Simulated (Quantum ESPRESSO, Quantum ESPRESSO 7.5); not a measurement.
# 2H-VSe2, 1 layer: parallel layout and speed

Aim: which layout of ranks, pools and threads brings 2H-VSe2, 1 layer to self-consistency fastest, and whether the result stays the same.

Calculated with Quantum ESPRESSO 7.5; plane-wave DFT, PBE, GBRV ultrasoft pseudopotentials.

### Step 1. The starting structure

The cell holds 3 atoms: 2 Se and 1 V. Cell: a = 3.330 Å, b = 3.330 Å, c = 20.492 Å, α = 90.0°, β = 90.0°, γ = 120.0°. It derives from VSe2. Vacuum lies along c.

### Step 2. SCF with pw.x: 4 ranks, 4 pools, 1 thread a rank

The first run is the reference of the series.

c0.in

```
&control
  prefix = 'c0'
  outdir = './out'
  pseudo_dir = './pseudo'
  calculation = 'scf'
  tprnfor = .true.
/
&system
  ibrav = 0
  nat = 3
  ntyp = 2
  ecutwfc = 40
  ecutrho = 200
  occupations = 'smearing'
  smearing = 'fd'
  degauss = 0.004
  assume_isolated = 'esm'
  esm_bc = 'bc1'
  nspin = 2
  starting_magnetization(2) = 0.17
/
&electrons
  conv_thr = 1e-07
  mixing_beta = 0.4
  electron_maxstep = 120
  mixing_mode = 'local-TF'
/
ATOMIC_SPECIES
  Se  78.9710  se_pbe_v1.uspp.F.UPF
  V   50.9415  v_pbe_v1.4.uspp.F.UPF
CELL_PARAMETERS angstrom
  3.33000000000000 0.00000000000000 0.00000000000000
  -1.66500000000000 2.88386459460218 0.00000000000000
  0.00000000000000 0.00000000000000 20.49176688798093
ATOMIC_POSITIONS crystal
  Se  0.333333333333 0.666666666667 -0.085199263369
  V   0.000000000000 0.000000000000 0.000000000000
  Se  0.333333333333 0.666666666667 0.085199263369
K_POINTS automatic
  12 12 1 0 0 0
```

Started as:

```sh
OMP_NUM_THREADS=1 mpirun -n 4 pw.x -nk 4 -in c0.in > c0.out
```

What it wrote:

```text
Program PWSCF v.7.5 starts
[citation notice left out]

     Parallel version (MPI & OpenMP), running on       4 processor cores
     Number of MPI processes:                 4
     Threads/MPI process:                     1

     MPI processes distributed on     1 nodes
[...]
Current dimensions of program PWSCF are:
     Max number of different atomic species (ntypx) = 10
     Max number of k-points (npk) =  40000
     Max angular momentum in pseudopotentials (lmaxx) =  4
     Message from routine setup:
     using ibrav=0 with symmetry is DISCOURAGED, use correct ibrav instead

     K-points division:     npool     =       4
     Subspace diagonalization in iterative solution of the eigenvalue problem:
     a serial algorithm will be used

     G-vector sticks info
     --------------------
     sticks:   dense  smooth     PW     G-vecs:    dense   smooth      PW
     Sum         547     433    127                63385    45371    7569

     Using Slab Decomposition

     bravais-lattice index     =            0
     lattice parameter (alat)  =       6.2928  a.u.
     unit-cell volume          =    1327.9909 (a.u.)^3
     number of atoms/cell      =            3
     number of atomic types    =            2
     number of electrons       =        25.00
     number of Kohn-Sham states=           17
     kinetic-energy cutoff     =      40.0000  Ry
     charge density cutoff     =     200.0000  Ry
     scf convergence threshold =      1.0E-07
     mixing beta               =       0.4000
     number of iterations used =            8  local-TF  mixing
     Exchange-correlation=  SLA  PW   PBX  PBC
                           (   1   4   3   4   0   0   0)

     Effective Screening Medium Method
     =================================
     Boundary Conditions: Vacuum-Slab-Vacuum
     total charge in unit cell        =   0.0000
     grid points for fit at edges     =        4

     celldm(1)=   6.292788  celldm(2)=   0.000000  celldm(3)=   0.000000
     celldm(4)=   0.000000  celldm(5)=   0.000000  celldm(6)=   0.000000

     crystal axes: (cart. coord. in units of alat)
               a(1) = (   1.000000   0.000000   0.000000 )
               a(2) = (  -0.500000   0.866025   0.000000 )
               a(3) = (   0.000000   0.000000   6.153684 )

     reciprocal axes: (cart. coord. in units 2 pi/alat)
               b(1) = (  1.000000  0.577350 -0.000000 )
               b(2) = (  0.000000  1.154701  0.000000 )
               b(3) = (  0.000000 -0.000000  0.162504 )

     PseudoPot. # 1 for Se read from file:
     ./pseudo/se_pbe_v1.uspp.F.UPF
     Pseudo is Ultrasoft + core correction, Zval =  6.0
     Generated by new atomic code, or converted to UPF format
     Using radial grid of  877 points,  6 beta functions with:
                l(1) =   0
                l(2) =   0
                l(3) =   1
                l(4) =   1
                l(5) =   2
                l(6) =   2
     Q(r) pseudized with  8 coefficients,  rinner =    1.300   1.300   1.300
                                                       1.300   1.300

     PseudoPot. # 2 for V  read from file:
     ./pseudo/v_pbe_v1.4.uspp.F.UPF
     Pseudo is Ultrasoft + core correction, Zval = 13.0
     Generated by new atomic code, or converted to UPF format
     Using radial grid of  853 points,  6 beta functions with:
                l(1) =   0
                l(2) =   0
                l(3) =   1
                l(4) =   1
                l(5) =   2
                l(6) =   2
     Q(r) pseudized with  8 coefficients,  rinner =    1.100   1.100   1.100
                                                       1.100   1.100

     atomic species   valence    mass     pseudopotential
     Se                6.00    78.97100     Se( 1.00)
     V                13.00    50.94150     V ( 1.00)

     Starting magnetic structure
     atomic species   magnetization
     Se              0.000
     V               0.170

     12 Sym. Ops. (no inversion) found

   Cartesian axes

     site n.     atom                  positions (alat units)
         1        Se     tau(   1) = (  -0.0000000   0.5773503  -0.5242893  )
         2        V      tau(   2) = (   0.0000000   0.0000000   0.0000000  )
         3        Se     tau(   3) = (  -0.0000000   0.5773503   0.5242893  )

     number of k points=    19  Fermi-Dirac smearing, width (Ry)=  0.0040
                       cart. coord. in units 2pi/alat
        k(    1) = (   0.0000000   0.0000000   0.0000000), wk =   0.0069444
        k(    2) = (   0.0000000   0.0962250   0.0000000), wk =   0.0416667
        k(    3) = (   0.0000000   0.1924501   0.0000000), wk =   0.0416667
        k(    4) = (   0.0000000   0.2886751   0.0000000), wk =   0.0416667
        k(    5) = (   0.0000000   0.3849002   0.0000000), wk =   0.0416667
        k(    6) = (   0.0000000   0.4811252   0.0000000), wk =   0.0416667
        k(    7) = (   0.0000000  -0.5773503   0.0000000), wk =   0.0208333
        k(    8) = (   0.0833333   0.1443376   0.0000000), wk =   0.0416667
        k(    9) = (   0.0833333   0.2405626   0.0000000), wk =   0.0833333
        k(   10) = (   0.0833333   0.3367877   0.0000000), wk =   0.0833333
[...]
k(   19) = (   0.3333333   0.5773503   0.0000000), wk =   0.0138889

     Dense  grid:    63385 G-vectors     FFT dimensions: (  30,  30, 180)

     Smooth grid:    45371 G-vectors     FFT dimensions: (  25,  25, 160)

     Estimated max dynamical RAM per process >     135.08 MB

     Estimated total dynamical RAM >     447.48 MB
     Generating pointlists ...
     new r_m :   0.3217 (alat units)  2.0244 (a.u.) for type    1
     new r_m :   0.3217 (alat units)  2.0244 (a.u.) for type    2

     Initial potential from superposition of free atoms

     starting charge      24.9986, renormalised to      25.0000

     negative rho (up, down):  1.156E-03 8.381E-04
     Starting wfcs are   18 randomized atomic wfcs

     total cpu time spent up to now is        1.0 secs

     per-process dynamical memory:    68.3 Mb

     Self-consistent Calculation

     iteration #  1     ecut=    40.00 Ry     beta= 0.40
     Davidson diagonalization with overlap
     ethr =  1.00E-02,  avg # of iterations =  1.8

     Threshold (ethr) on eigenvalues was too large:
     Diagonalizing with lowered threshold

     Davidson diagonalization with overlap
     ethr =  1.75E-04,  avg # of iterations =  7.9

     negative rho (up, down):  8.189E-04 1.093E-03

     total cpu time spent up to now is        4.8 secs

[...]
iteration #  6     ecut=    40.00 Ry     beta= 0.40
[...]
negative rho (up, down):  6.143E-04 1.458E-03

[...]
total energy              =    -232.41827140 Ry
     estimated scf accuracy    <       0.00166062 Ry

     total magnetization       =     0.99 Bohr mag/cell
     absolute magnetization    =     1.49 Bohr mag/cell

     iteration #  7     ecut=    40.00 Ry     beta= 0.40
[...]
negative rho (up, down):  5.129E-04 1.565E-03

[...]
total energy              =    -232.41838850 Ry
     estimated scf accuracy    <       0.00121458 Ry

     total magnetization       =     0.99 Bohr mag/cell
     absolute magnetization    =     1.47 Bohr mag/cell

     iteration #  8     ecut=    40.00 Ry     beta= 0.40
[...]
negative rho (up, down):  1.280E-03 2.347E-03

[...]
total energy              =    -232.41856641 Ry
     estimated scf accuracy    <       0.00054641 Ry

     total magnetization       =     0.99 Bohr mag/cell
     absolute magnetization    =     1.49 Bohr mag/cell

     iteration #  9     ecut=    40.00 Ry     beta= 0.40
[...]
negative rho (up, down):  5.745E-04 1.586E-03

[...]
total energy              =    -232.41834440 Ry
     estimated scf accuracy    <       0.00043069 Ry

     total magnetization       =     0.99 Bohr mag/cell
     absolute magnetization    =     1.47 Bohr mag/cell

     iteration # 10     ecut=    40.00 Ry     beta= 0.40
[...]
negative rho (up, down):  1.713E-03 2.711E-03

[...]
total energy              =    -232.41807685 Ry
     estimated scf accuracy    <       0.00011444 Ry

     total magnetization       =     0.99 Bohr mag/cell
     absolute magnetization    =     1.49 Bohr mag/cell

     iteration # 11     ecut=    40.00 Ry     beta= 0.40
[...]
negative rho (up, down):  1.263E-03 2.267E-03

[...]
total energy              =    -232.41798335 Ry
     estimated scf accuracy    <       0.00021223 Ry

     total magnetization       =     0.99 Bohr mag/cell
     absolute magnetization    =     1.50 Bohr mag/cell

     iteration # 12     ecut=    40.00 Ry     beta= 0.40
[...]
negative rho (up, down):  8.413E-04 1.839E-03

[...]
total energy              =    -232.41766288 Ry
     estimated scf accuracy    <       0.00008144 Ry

     total magnetization       =     0.99 Bohr mag/cell
     absolute magnetization    =     1.49 Bohr mag/cell

     iteration # 13     ecut=    40.00 Ry     beta= 0.40
[...]
negative rho (up, down):  8.287E-04 1.830E-03

[...]
total energy              =    -232.41769117 Ry
     estimated scf accuracy    <       0.00000741 Ry

     total magnetization       =     0.99 Bohr mag/cell
     absolute magnetization    =     1.49 Bohr mag/cell

     iteration # 14     ecut=    40.00 Ry     beta= 0.40
[...]
negative rho (up, down):  7.713E-04 1.780E-03

[...]
total energy              =    -232.41767550 Ry
     estimated scf accuracy    <       0.00000572 Ry

     total magnetization       =     0.99 Bohr mag/cell
     absolute magnetization    =     1.49 Bohr mag/cell

     iteration # 15     ecut=    40.00 Ry     beta= 0.40
[...]
negative rho (up, down):  7.252E-04 1.746E-03

[...]
total energy              =    -232.41759498 Ry
     estimated scf accuracy    <       0.00000115 Ry

     total magnetization       =     0.99 Bohr mag/cell
     absolute magnetization    =     1.49 Bohr mag/cell

     iteration # 16     ecut=    40.00 Ry     beta= 0.40
[...]
negative rho (up, down):  7.279E-04 1.744E-03

[...]
total energy              =    -232.41760673 Ry
     estimated scf accuracy    <       0.00000355 Ry

     total magnetization       =     0.99 Bohr mag/cell
     absolute magnetization    =     1.49 Bohr mag/cell

     iteration # 17     ecut=    40.00 Ry     beta= 0.40
[...]
negative rho (up, down):  7.300E-04 1.746E-03

[...]
total energy              =    -232.41760936 Ry
     estimated scf accuracy    <       0.00000043 Ry

     total magnetization       =     0.99 Bohr mag/cell
     absolute magnetization    =     1.49 Bohr mag/cell

     iteration # 18     ecut=    40.00 Ry     beta= 0.40
[...]
negative rho (up, down):  7.370E-04 1.755E-03

     Magnetic moment per site  (integrated on atomic sphere of radius R)
     atom   1 (R=0.322)  charge=  3.9374  magn= -0.0911
     atom   2 (R=0.322)  charge= 11.0609  magn=  1.0230
     atom   3 (R=0.322)  charge=  3.9374  magn= -0.0911

[...]
End of self-consistent calculation

 ------ SPIN UP ------------

          k = 0.0000 0.0000 0.0000 (  5705 PWs)   bands (ev):

   -70.2269 -44.0483 -44.0483 -43.9841 -19.0282 -18.3596 -10.2407  -7.2282
    -6.6005  -6.6005  -5.8173  -5.8173  -5.7365  -2.8705  -2.8705  -2.8471
    -2.8471

          k = 0.0000 0.0962 0.0000 (  5677 PWs)   bands (ev):

   -70.2264 -44.0536 -44.0496 -43.9832 -18.9429 -18.2913 -10.1369  -7.2622
    -6.8205  -6.5462  -5.9250  -5.8931  -5.7466  -3.3156  -3.2146  -3.0126
    -2.8115

          k = 0.0000 0.1925 0.0000 (  5717 PWs)   bands (ev):

   -70.2250 -44.0679 -44.0531 -43.9806 -18.6971 -18.0949  -9.8417  -7.4621
    -7.3993  -6.3936  -6.2565  -6.1939  -5.8163  -3.9812  -3.6826  -3.3630
    -2.7367

          k = 0.0000 0.2887 0.0000 (  5681 PWs)   bands (ev):

   -70.2232 -44.0874 -44.0578 -43.9771 -18.3242 -17.7987  -9.4136  -8.4004
    -7.8639  -6.7391  -6.5164  -6.1749  -5.9871  -4.3140  -3.7738  -3.6666
    -2.6719

          k = 0.0000 0.3849 0.0000 (  5675 PWs)   bands (ev):

   -70.2213 -44.1068 -44.0625 -43.9736 -17.8924 -17.4601  -9.4346  -8.9097
    -8.6924  -6.9104  -6.8019  -6.1376  -5.9431  -4.3536  -4.1289  -3.3498
    -2.6357

          k = 0.0000 0.4811 0.0000 (  5679 PWs)   bands (ev):

   -70.2200 -44.1209 -44.0659 -43.9711 -17.5215 -17.1749 -10.1790  -9.3879
    -8.5923  -6.9932  -6.9433  -6.1367  -5.7643  -4.3613  -4.2929  -3.0033
    -2.6217

[...]
the Fermi energy is    -5.2884 ev

!    total energy              =    -232.41759917 Ry
     estimated scf accuracy    <       0.00000005 Ry
     smearing contrib. (-TS)   =      -0.00020663 Ry
     internal energy E=F+TS    =    -232.41739253 Ry

     The total energy is F=E-TS. E is the sum of the following terms:
     one-electron contribution =     579.82147863 Ry
     hartree contribution      =    -293.24221311 Ry
     xc contribution           =     -78.90716626 Ry
     ewald contribution        =    -440.08949179 Ry

     total magnetization       =     0.99 Bohr mag/cell
     absolute magnetization    =     1.49 Bohr mag/cell

     convergence has been achieved in  18 iterations

     negative rho (up, down):  7.370E-04 1.755E-03

     Forces acting on atoms (cartesian axes, Ry/au):

     atom    1 type  1   force =    -0.00000000   -0.00000000    0.06444536
     atom    2 type  2   force =     0.00000000   -0.00000000    0.00000000
     atom    3 type  1   force =     0.00000000    0.00000000   -0.06444536

     Total force =     0.091139     Total SCF correction =     0.000297

[...]
=------------------------------------------------------------------------------=
   JOB DONE.
=------------------------------------------------------------------------------=
[...]
```

Elapsed: 37 s, on 4 MPI ranks of Arm Neoverse V2, shared host; peak memory 0.63 GiB; 2.5 min of CPU time.

Read from the output:

| Item | Value |
| --- | --- |
| free energy | -3162.2025 eV |
| energy at zero smearing | -3162.2011 eV |
| Fermi energy | -5.288 eV |
| magnetization | 0.99 μB |
| absolute magnetization | 1.49 μB |
| site moments | -0.0911, 1.023, -0.0911 μB |
| vacuum line at the lower end of the cell, over the Fermi level | 5.288 eV |
| vacuum line at the upper end of the cell, over the Fermi level | 5.288 eV |

Electrostatic potential energy of an electron; zero at the Fermi level. Potential energy, planar mean against z:

z (Å), potential energy, planar mean (eV) and a bar from the least value:
```
      -10        5.3 ##############################
       -9        5.3 ##############################
       -8        5.3 ##############################
       -7        5.3 ##############################
       -6        5.3 ##############################
       -5        5.3 ##############################
       -4        5.2 ##############################
       -3        4.1 ############################
       -2      -12.4 ##
       -1       -3.1 #################
        0      -13.7 
        1       -3.1 #################
        2      -12.4 ##
        3        4.1 ############################
        4        5.2 ##############################
        5        5.3 ##############################
        6        5.3 ##############################
        7        5.3 ##############################
        8        5.3 ##############################
        9        5.3 ##############################
       10        5.3 ##############################
```

The program's own clock; routines nest. Time by routine:

| routine | wall time (s) | calls |
| --- | --- | --- |
| PWSCF | 36.37 | 1 |
| electrons | 34.93 | 1 |
| c_bands | 22 | 19 |
| cegterg | 19.84 | 190 |
| h_psi | 14.35 | 1054 |
| fftw | 11.74 | 23984 |
| vloc_psi | 11.5 | 1054 |
| sum_band | 5.55 | 19 |
| mix_rho | 3.38 | 19 |
| newd | 2.06 | 19 |
| v_of_rho | 1.98 | 19 |
| calbec | 1.84 | 1284 |
| ffts | 1.69 | 1933 |
| add_vuspsi | 1.42 | 1054 |

The vacuum levels are read from the outermost 0.7 Å of the cell on either side.

The run needed 18 iterations to bring the estimated error under 1e-07 Ry; the largest force on any atom, held or free, is 1.66 eV/Å, so this geometry is far from relaxed and its levels are not those of the real material. The cell keeps a moment of 1.0 μB.

Inside the slab this potential holds the local part of the pseudopotentials, which can be repulsive at the nuclei; only its value in the vacuum has a meaning of its own.

(Part 1 of 4 ends here.)

[Logs are printed without paths, hosts, clocks, repeated set-up lines and the standing remarks that a program may print on its own settings, such as how far it seeks lower states.]

[Hosts, paths, dates, database ids (printed as entryN), source tags and the programs' standing remarks are cut or masked in the printed files.]

[Maps of the electrostatic potential energy from the unnamed code leave out the sawtooth potential of an applied field or a dipole correction, so their vacuum need not be flat; planar profiles and work functions include it.]
